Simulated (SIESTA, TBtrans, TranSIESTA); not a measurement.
# 5 C atoms in a Ta chain (relaxed at zero bias, lead layers held): electron transport, part 2 of 3

How does 5 C atoms in a Ta chain (relaxed at zero bias, lead layers held) carry current as the voltage rises? The current runs along the third cell vector; the first and last atoms are layers of the leads.

SIESTA 5.4.2, TranSIESTA 5.4.2 and TBtrans 5.4.2; PBE, numerical atomic orbitals (DZP), PseudoDojo norm-conserving files converted to PSML; Green functions with half-infinite leads (the session's first sound run).

So far, transmission at the Fermi level: step 5 (transmission at zero bias) 1.90; step 7 (bias 0.2 V) 1.90. Also open channels of the lead: step 5 6.00.

### 8. Self-consistent junction under bias, bias 0.4 V

This step: PBE, numerical atomic orbitals (DZP), PseudoDojo norm-conserving files converted to PSML; open system by non-equilibrium Green functions (TranSIESTA 5.4.2).

The bias moves on to 0.4 V from the last converged density.

Contents of DEV.fdf:

```
SystemLabel DEV
NumberOfAtoms 17
NumberOfSpecies 2
%block ChemicalSpeciesLabel
  1 73 Ta
  2 6 C
%endblock ChemicalSpeciesLabel
LatticeConstant 1.0 Ang
%block LatticeVectors
  9.000000 0.000000 0.000000
  0.000000 9.000000 0.000000
  0.000000 0.000000 35.011000
%endblock LatticeVectors
AtomicCoordinatesFormat Ang
%block AtomicCoordinatesAndAtomicSpecies
  4.500000 4.500000 1.200000 1
  4.500000 4.500000 3.600000 1
  4.500000 4.500000 6.000000 1
  4.500000 4.500000 8.400000 1
  4.500000 4.500000 10.732523 1
  4.500000 4.500000 12.992539 1
  4.500000 4.500000 14.912642 2
  4.500000 4.500000 16.209897 2
  4.500000 4.500000 17.505485 2
  4.500000 4.500000 18.801148 2
  4.500000 4.500000 20.098349 2
  4.500000 4.500000 22.018448 1
  4.500000 4.500000 24.278431 1
  4.500000 4.500000 26.611000 1
  4.500000 4.500000 29.011000 1
  4.500000 4.500000 31.411000 1
  4.500000 4.500000 33.811000 1
%endblock AtomicCoordinatesAndAtomicSpecies
XC.Functional GGA
XC.Authors PBE
PAO.BasisSize DZP
PAO.EnergyShift 0.01 Ry
PAO.SplitNorm 0.15
Mesh.Cutoff 300 Ry
ElectronicTemperature 300 K
Spin non-polarized
MaxSCFIterations 120
SCF.MustConverge true
SCF.DM.Tolerance 0.002
SCF.H.Tolerance 0.03 eV
TS.SCF.DM.Tolerance 0.0001
TS.SCF.H.Tolerance 3.675e-04 Ry
SCF.Mixer.Method Pulay
SCF.Mixer.Weight 0.1
SCF.Mixer.History 4
WriteMullikenPop 1
%block kgrid.MonkhorstPack
  1 0 0 0.0
  0 1 0 0.0
  0 0 5 0.0
%endblock kgrid.MonkhorstPack
%block TS.Elecs
  Left
  Right
%endblock TS.Elecs
%block TS.Elec.Left
  HS ELEC.TSHS
  DM-init bulk
  chemical-potential Left
  semi-inf-direction -A3
  electrode-position 1
  bulk true
  Eta 0.0001 eV
  Out-of-core true
  tbt.Out-of-core false
%endblock TS.Elec.Left
%block TS.Elec.Right
  HS ELEC.TSHS
  DM-init bulk
  chemical-potential Right
  semi-inf-direction +A3
  electrode-position end -1
  bulk true
  Eta 0.0001 eV
  Out-of-core true
  tbt.Out-of-core false
%endblock TS.Elec.Right
%block TS.ChemPots
  Left
  Right
%endblock TS.ChemPots
%block TS.ChemPot.Left
  mu V/2
  contour.eq
    begin
      C-Left
      T-Left
    end
%endblock TS.ChemPot.Left
%block TS.Contour.C-Left
  part circle
  from -90.0 eV + V/2 to -10 kT + V/2
  points 40
  method g-legendre
%endblock TS.Contour.C-Left
%block TS.Contour.T-Left
  part tail
  from prev to inf
  points 10
  method g-fermi
%endblock TS.Contour.T-Left
%block TS.ChemPot.Right
  mu -V/2
  contour.eq
    begin
      C-Right
      T-Right
    end
%endblock TS.ChemPot.Right
%block TS.Contour.C-Right
  part circle
  from -90.0 eV - V/2 to -10 kT - V/2
  points 40
  method g-legendre
%endblock TS.Contour.C-Right
%block TS.Contour.T-Right
  part tail
  from prev to inf
  points 10
  method g-fermi
%endblock TS.Contour.T-Right
TS.Elecs.Neglect.Principal true
TS.Contours.Eq.Pole 2.5 eV
%block TS.Contours.nEq
  neq
%endblock TS.Contours.nEq
%block TS.Contour.nEq.neq
  part line
  from -|V|/2 - 5 kT to |V|/2 + 5 kT
  delta 0.02 eV
  method mid-rule
%endblock TS.Contour.nEq.neq
SaveElectrostaticPotential true
DM.UseSaveDM true
SolutionMethod transiesta
TS.Voltage 0.4 eV
TS.SCF.dQ.Converge false
TS.Contours.nEq.Eta 0.005 eV
```

Run with:

```
OMP_NUM_THREADS=1 mpirun -n 4 siesta DEV.fdf > main.scf0.4.out
```

It took 17 s on 4 MPI ranks of Arm Neoverse V2, shared host; peak memory 1.2 GiB.

The potential energy less that at 0 V, bias 0.4 V oscillates, so the rows of the table below give means over windows of 2.19 Å about each position, cut where the curve ends. Its maxima inside the range that stand out by 2 % of the span (Å: eV): 8.3: 0.196, 10.8: 0.237, 12.9: 0.266, 18.0: -3.8e-4, 23.2: -0.128, 25.3: -0.159, 28.8: -0.185. Its minima: 6.1: 0.185, 9.7: 0.143, 11.9: 0.144, 17.0: -0.0123, 22.1: -0.263, 24.3: -0.236, 26.7: -0.198.

Electrostatic, mean over the points within 1.5 Å of the atoms' projections. The potential energy less that at 0 V, bias 0.4 V by z; means over each step:

z (Å), potential energy less that at 0 V, bias 0.4 V (eV) and a bar from the least value:
```
     1.09      0.197 ##############################
     3.29      0.190 ##############################
     5.48      0.185 #############################
     7.67      0.190 #############################
     9.86      0.177 ############################
    12.05      0.186 #############################
    14.24      0.083 #####################
    16.43      0.008 ################
    18.62     -0.019 ##############
    20.81     -0.098 ########
    23.00     -0.177 ##
    25.19     -0.185 #
    27.38     -0.191 
    29.57     -0.186 #
    31.76     -0.191 
    33.95     -0.197
```

The open region is not held to a fixed charge; it ends 0.057 electron over neutrality, which can shift levels.

### 9. Transmission and current under bias, bias 0.4 V

This step: PBE, numerical atomic orbitals (DZP), PseudoDojo norm-conserving files converted to PSML; open system by non-equilibrium Green functions (TBtrans 5.4.2).

Contents of TBT.fdf:

```
TS.Voltage 0.4 eV
%block TBT.k
  1 0 0 0.0
  0 1 0 0.0
  0 0 1 0.0
%endblock TBT.k
%block TBT.Contour.line
  from -2.0125 eV to 2.0125 eV
  delta 0.025 eV
  method mid-rule
%endblock TBT.Contour.line
TBT.T.Bulk true
TBT.DOS.Gf true
TBT.T.Eig 3
TBT.Elecs.Eta 0.0001 eV
TBT.DOS.A true
TBT.Current.Orb true
%include DEV.fdf
```

Run with:

```
OMP_NUM_THREADS=1 mpirun -n 4 tbtrans TBT.fdf > main.tbt0.4.out
```

Run time: 2.5 s. Hardware: 4 MPI ranks; peak memory 0.2 GiB.

One spin; bias 0.4 V. Transmission against energy, zero at the mean Fermi level:

energy (eV), transmission and a bar:
```
   -2.000       1.65 #########################
   -1.900       1.48 ######################
   -1.800       1.35 ####################
   -1.700       1.26 ###################
   -1.600       1.21 ##################
   -1.500       1.18 ##################
   -1.400       1.18 ##################
   -1.300       1.20 ##################
   -1.200       1.24 ###################
   -1.100       1.29 ###################
   -1.000       1.37 #####################
   -0.900       1.46 ######################
   -0.800       1.56 #######################
   -0.700       1.66 #########################
   -0.600       1.77 ###########################
   -0.500       1.87 ############################
   -0.400       1.95 #############################
   -0.300       1.99 ##############################
   -0.225       2.00 ##############################
   -0.200       2.00 ##############################
   -0.100       1.96 #############################
    0.000       1.89 ############################
    0.100       1.79 ###########################
    0.200       1.67 #########################
    0.300       1.55 #######################
    0.400       1.42 #####################
    0.500       1.31 ####################
    0.600       1.20 ##################
    0.700       1.11 #################
    0.800       1.02 ###############
    0.900       0.96 ##############
    1.000       0.90 #############
    1.100       0.85 #############
    1.200       0.82 ############
    1.300       0.80 ############
    1.400       0.80 ############
    1.500       0.81 ############
    1.600       0.84 #############
    1.700       0.00 
    1.800       0.00 
    1.900       0.00 
    2.000       0.00
```

The current is 57.9 μA for both spins, so I/V is 1.87 G0. TBtrans prints one spin, half of that.

### 10. The open system under bias, bias 0.6 V

This step: PBE, numerical atomic orbitals (DZP), PseudoDojo norm-conserving files converted to PSML; open system by non-equilibrium Green functions (TranSIESTA 5.4.2).

The bias moves on to 0.6 V from the last converged density.

DEV.fdf, as its differences from that of step 8:

```diff
@@ -140,3 +140,3 @@
 SolutionMethod transiesta
-TS.Voltage 0.4 eV
+TS.Voltage 0.6 eV
 TS.SCF.dQ.Converge false
```

Run with:

```
OMP_NUM_THREADS=1 mpirun -n 4 siesta DEV.fdf > main.scf0.6.out
```

Wall time 18 s (4 MPI ranks); peak memory 1.2 GiB.

The potential energy less that at 0 V, bias 0.6 V oscillates, so the rows of the table below give means over windows of 2.19 Å about each position, cut where the curve ends. Its maxima inside the range that stand out by 2 % of the span (Å: eV): 8.3: 0.294, 10.8: 0.355, 12.9: 0.399, 18.0: -0.00537, 23.2: -0.188, 25.3: -0.243, 29.0: -0.277. Its minima: 6.1: 0.277, 9.7: 0.209, 11.9: 0.222, 17.0: -0.0236, 22.1: -0.392, 24.3: -0.353, 26.7: -0.297.

Electrostatic, mean over the points within 1.5 Å of the atoms' projections. The potential energy less that at 0 V, bias 0.6 V by z; means over each step:

z (Å), potential energy less that at 0 V, bias 0.6 V (eV) and a bar from the least value:
```
     1.09      0.295 ##############################
     3.29      0.285 ##############################
     5.48      0.278 #############################
     7.67      0.284 #############################
     9.86      0.262 ############################
    12.05      0.283 #############################
    14.24      0.118 #####################
    16.43      0.009 ###############
    18.62     -0.032 #############
    20.81     -0.152 #######
    23.00     -0.263 ##
    25.19     -0.280 #
    27.38     -0.287 
    29.57     -0.279 #
    31.76     -0.286 #
    33.95     -0.296
```

The open region is not held to a fixed charge; it ends 0.057 electron over neutrality, which can shift levels.

### 11. Transmission and current under bias, bias 0.6 V

This step: PBE, numerical atomic orbitals (DZP), PseudoDojo norm-conserving files converted to PSML; open system by non-equilibrium Green functions (TBtrans 5.4.2).

TBT.fdf, as its differences from that of step 9:

```diff
@@ -1,2 +1,2 @@
-TS.Voltage 0.4 eV
+TS.Voltage 0.6 eV
 %block TBT.k
```

Run with:

```
OMP_NUM_THREADS=1 mpirun -n 4 tbtrans TBT.fdf > main.tbt0.6.out
```

The job ended after 2.5 s (4 MPI ranks; peak memory 0.2 GiB).

One spin; bias 0.6 V. The transmission by energy, zero at the mean Fermi level:

energy (eV), transmission and a bar:
```
   -2.000       1.80 ###########################
   -1.900       1.56 #######################
   -1.800       1.40 #####################
   -1.700       1.29 ###################
   -1.600       1.23 ##################
   -1.500       1.20 ##################
   -1.400       1.19 ##################
   -1.300       1.21 ##################
   -1.200       1.25 ###################
   -1.100       1.30 ####################
   -1.000       1.38 #####################
   -0.900       1.47 ######################
   -0.800       1.57 ########################
   -0.700       1.67 #########################
   -0.600       1.78 ###########################
   -0.500       1.88 ############################
   -0.400       1.95 #############################
   -0.300       1.99 ##############################
   -0.250       2.00 ##############################
   -0.200       1.99 ##############################
   -0.100       1.96 #############################
    0.000       1.88 ############################
    0.100       1.78 ###########################
    0.200       1.66 #########################
    0.300       1.54 #######################
    0.400       1.41 #####################
    0.500       1.30 ####################
    0.600       1.20 ##################
    0.700       1.10 #################
    0.800       1.03 ###############
    0.900       0.96 ##############
    1.000       0.91 ##############
    1.100       0.87 #############
    1.200       0.84 #############
    1.300       0.83 #############
    1.400       0.85 #############
    1.500       0.88 #############
    1.600       0.00 
    1.700       0.00 
    1.800       0.00 
    1.900       0.00 
    2.000       0.00
```

The current is 85.5 μA for both spins, so I/V is 1.84 G0. TBtrans prints one spin, half of that.

### 12. Transmission and current under bias, bias 0.8 V

The self-consistent run for this step, of the same form as before, is left out; it ended after 15 cycles with 0.058 electron out of balance. Its potential overshoots the leads' levels.

TBT.fdf, as its differences from that of step 11:

```diff
@@ -1,2 +1,2 @@
-TS.Voltage 0.6 eV
+TS.Voltage 0.8 eV
 %block TBT.k
```

Run with:

```
OMP_NUM_THREADS=1 mpirun -n 4 tbtrans TBT.fdf > main.tbt0.8.out
```

Wall time 2.5 s (4 MPI ranks); peak memory 0.2 GiB.

One spin; bias 0.8 V. The transmission by energy, zero at the mean Fermi level:

```csv
energy (eV),transmission
-2.000,1.94
-1.800,1.48
-1.600,1.26
-1.400,1.21
-1.200,1.26
-1.000,1.39
-0.800,1.58
-0.600,1.80
-0.400,1.96
-0.250,2.00
-0.200,1.99
0.000,1.86
0.200,1.64
0.400,1.40
0.600,1.19
0.800,1.03
1.000,0.921
1.200,0.877
1.400,0.937
1.600,2.8e-4
1.800,1.6e-4
2.000,1.6e-4
```

The current is 112 μA for both spins, so I/V is 1.80 G0. TBtrans prints one spin, half of that. It rests on the potential of the step before, which overshoots the leads' levels, so it shares that doubt. By hand: Landauer's sum over the window from -0.4 to 0.4 eV: T at five even points is 1.96, 1.99, 1.86, 1.64, 1.40, Simpson's rule gives a mean of 1.80, and I ≈ 77.48 µS × 1.80 × 0.8 V = 112 μA, with sharp Fermi edges.

### 13. Self-consistent junction under bias, bias 1 V

This step: PBE, numerical atomic orbitals (DZP), PseudoDojo norm-conserving files converted to PSML; open system by non-equilibrium Green functions (TranSIESTA 5.4.2).

The bias moves on to 1 V from the last converged density.

DEV.fdf, as its differences from that of step 10:

```diff
@@ -140,3 +140,3 @@
 SolutionMethod transiesta
-TS.Voltage 0.6 eV
+TS.Voltage 1.0 eV
 TS.SCF.dQ.Converge false
```

Run with:

```
OMP_NUM_THREADS=1 mpirun -n 4 siesta DEV.fdf > main.scf1.out
```

It took 18 s on 4 MPI ranks; peak memory 1.2 GiB.

The potential energy less that at 0 V, bias 1 V oscillates, so the rows of the table below give means over windows of 2.19 Å about each position, cut where the curve ends. Its maxima inside the range that stand out by 2 % of the span (Å: eV): 10.8: 0.593, 12.9: 0.663, 18.0: -0.0246, 23.2: -0.306, 25.3: -0.417, 28.8: -0.460. Its minima: 9.7: 0.332, 11.9: 0.390, 17.0: -0.0562, 22.1: -0.646, 24.3: -0.586, 26.7: -0.495.

Electrostatic, mean over the points within 1.5 Å of the atoms' projections. Potential energy less that at 0 V, bias 1 V against z; means over each step:

z (Å), potential energy less that at 0 V, bias 1 V (eV) and a bar from the least value:
```
     1.09      0.491 ##############################
     3.29      0.475 ##############################
     5.48      0.464 #############################
     7.67      0.473 #############################
     9.86      0.427 ############################
    12.05      0.481 ##############################
    14.24      0.180 #####################
    16.43      0.002 ###############
    18.62     -0.067 #############
    20.81     -0.264 #######
    23.00     -0.433 ##
    25.19     -0.473 #
    27.38     -0.477 #
    29.57     -0.463 #
    31.76     -0.476 #
    33.95     -0.494
```

The open region is not held to a fixed charge; it ends 0.059 electron over neutrality, which can shift levels. The potential overshoots the leads' levels inside the junction.

### 14. Transmission and current under bias, bias 1 V

This step: PBE, numerical atomic orbitals (DZP), PseudoDojo norm-conserving files converted to PSML; open system by non-equilibrium Green functions (TBtrans 5.4.2).

TBT.fdf, as its differences from that of step 12:

```diff
@@ -1,2 +1,2 @@
-TS.Voltage 0.8 eV
+TS.Voltage 1.0 eV
 %block TBT.k
```

Run with:

```
OMP_NUM_THREADS=1 mpirun -n 4 tbtrans TBT.fdf > main.tbt1.out
```

The job ended after 2.5 s (4 MPI ranks; peak memory 0.21 GiB).

One spin; bias 1 V. The transmission by energy, zero at the mean Fermi level:

```csv
energy (eV),transmission
-2.000,0.00109
-1.900,1.90
-1.800,1.63
-1.700,1.42
-1.600,1.31
-1.500,1.25
-1.400,1.23
-1.300,1.24
-1.200,1.28
-1.100,1.33
-1.000,1.41
-0.900,1.50
-0.800,1.60
-0.700,1.71
-0.600,1.81
-0.500,1.91
-0.400,1.97
-0.300,2.00
-0.275,2.00
-0.200,1.98
-0.100,1.93
0.000,1.84
0.100,1.74
0.200,1.62
0.300,1.50
0.400,1.38
0.500,1.27
0.600,1.18
0.700,1.10
0.800,1.03
0.900,0.978
1.000,0.942
1.100,0.926
1.200,0.940
1.300,1.00
1.400,0.00221
1.500,2.9e-4
1.600,1.7e-4
1.700,1.6e-4
1.800,1.6e-4
1.900,1.6e-4
2.000,1.6e-4
```

The current is 136 μA for both spins, so I/V is 1.75 G0. TBtrans prints one spin, half of that. It rests on the potential of the step before, which overshoots the leads' levels, so it shares that doubt.

### 15. The series together

The series side by side:

```csv
bias (V),"current (A, both spins)"
0.2,2.93e-5
0.4,5.79e-5
0.6,8.55e-5
0.8,1.12e-4
1,1.36e-4
```

The runs together. The transmission by energy, zero at the mean Fermi level:

```csv
energy (eV),0.2,0.4,0.6,0.8,1
-2.000,1.59,1.65,1.80,1.94,0.00109
-1.800,1.32,1.35,1.40,1.48,1.63
-1.600,1.19,1.21,1.23,1.26,1.31
-1.400,1.17,1.18,1.19,1.21,1.23
-1.200,1.23,1.24,1.25,1.26,1.28
-1.000,1.36,1.37,1.38,1.39,1.41
-0.800,1.55,1.56,1.57,1.58,1.60
-0.600,1.76,1.77,1.78,1.80,1.81
-0.400,1.94,1.95,1.95,1.96,1.97
-0.250,2.00,2.00,2.00,2.00,2.00
-0.225,2.00,2.00,2.00,2.00,1.99
-0.200,2.00,2.00,1.99,1.99,1.98
0.000,1.90,1.89,1.88,1.86,1.84
0.200,1.68,1.67,1.66,1.64,1.62
0.400,1.43,1.42,1.41,1.40,1.38
0.600,1.20,1.20,1.20,1.19,1.18
0.800,1.02,1.02,1.03,1.03,1.03
1.000,0.894,0.899,0.907,0.921,0.942
1.200,0.812,0.822,0.842,0.877,0.940
1.400,0.777,0.800,0.846,0.937,0.00221
1.600,0.800,0.839,0.00169,2.8e-4,1.7e-4
1.800,0.00148,2.6e-4,1.6e-4,1.6e-4,1.6e-4
2.000,8.0e-5,1.6e-4,1.6e-4,1.6e-4,1.6e-4
```

### 16. The I-V curve

This step: PBE, numerical atomic orbitals (DZP), PseudoDojo norm-conserving files converted to PSML; open system by non-equilibrium Green functions (SIESTA post-processed).

The currents of all voltages are gathered, beside the estimate that a fixed zero-bias T(E) would give.

Table of current through one cell, both spins by bias:

```csv
bias (V),self-consistent (μA),from the zero-bias transmission (μA)
0.000,0,0
0.200,29.3,29.3
0.400,57.9,58.1
0.600,85.5,86.1
0.800,112,113
1.000,136,138
```

### 17. The electrode run with other settings

This step: PBE, numerical atomic orbitals (DZP), PseudoDojo norm-conserving files converted to PSML; periodic bulk run (SIESTA 5.4.2).

System of this step: principal layer of the lead. The cell holds 4 atoms: 4 Ta. Cell: a = 9.000 Å, b = 9.000 Å, c = 9.600 Å, α = 90.0°, β = 90.0°, γ = 90.0°. Vacuum lies along a and b. The structure's axis is c.

Contents of ELEC.fdf:

```
SystemLabel ELEC
NumberOfAtoms 4
NumberOfSpecies 2
%block ChemicalSpeciesLabel
  1 73 Ta
  2 6 C
%endblock ChemicalSpeciesLabel
LatticeConstant 1.0 Ang
%block LatticeVectors
  9.000000 0.000000 0.000000
  0.000000 9.000000 0.000000
  0.000000 0.000000 9.600000
%endblock LatticeVectors
AtomicCoordinatesFormat Ang
%block AtomicCoordinatesAndAtomicSpecies
  4.500000 4.500000 1.200000 1
  4.500000 4.500000 3.600000 1
  4.500000 4.500000 6.000000 1
  4.500000 4.500000 8.400000 1
%endblock AtomicCoordinatesAndAtomicSpecies
XC.Functional GGA
XC.Authors PBE
PAO.BasisSize DZP
PAO.EnergyShift 0.02 Ry
PAO.SplitNorm 0.15
Mesh.Cutoff 300 Ry
ElectronicTemperature 300 K
Spin non-polarized
MaxSCFIterations 200
SCF.MustConverge true
SCF.DM.Tolerance 0.0001
SCF.H.Tolerance 0.001 eV
SCF.Mixer.Method Pulay
SCF.Mixer.Weight 0.1
SCF.Mixer.History 10
WriteMullikenPop 1
%block kgrid.MonkhorstPack
  1 0 0 0.0
  0 1 0 0.0
  0 0 4 0.0
%endblock kgrid.MonkhorstPack
Diag.ParallelOverK true
TS.HS.Save true
TS.DE.Save true
```

Run with:

```
OMP_NUM_THREADS=1 mpirun -n 4 siesta ELEC.fdf > main.v0.lead.out
```

Wall time 3.6 s (4 MPI ranks); peak memory 0.76 GiB.

The run finished with changed settings (shift = 0.02 and lead_nz = 4); it serves as a test.

[end of part 2 of 3]

[Logs are printed without paths, hosts, clocks, repeated set-up lines and the standing remarks that a program may print on its own settings, such as how far it seeks lower states.]

[Hosts, paths, dates, database ids (printed as entryN), source tags and the programs' standing remarks are cut or masked in the printed files.]
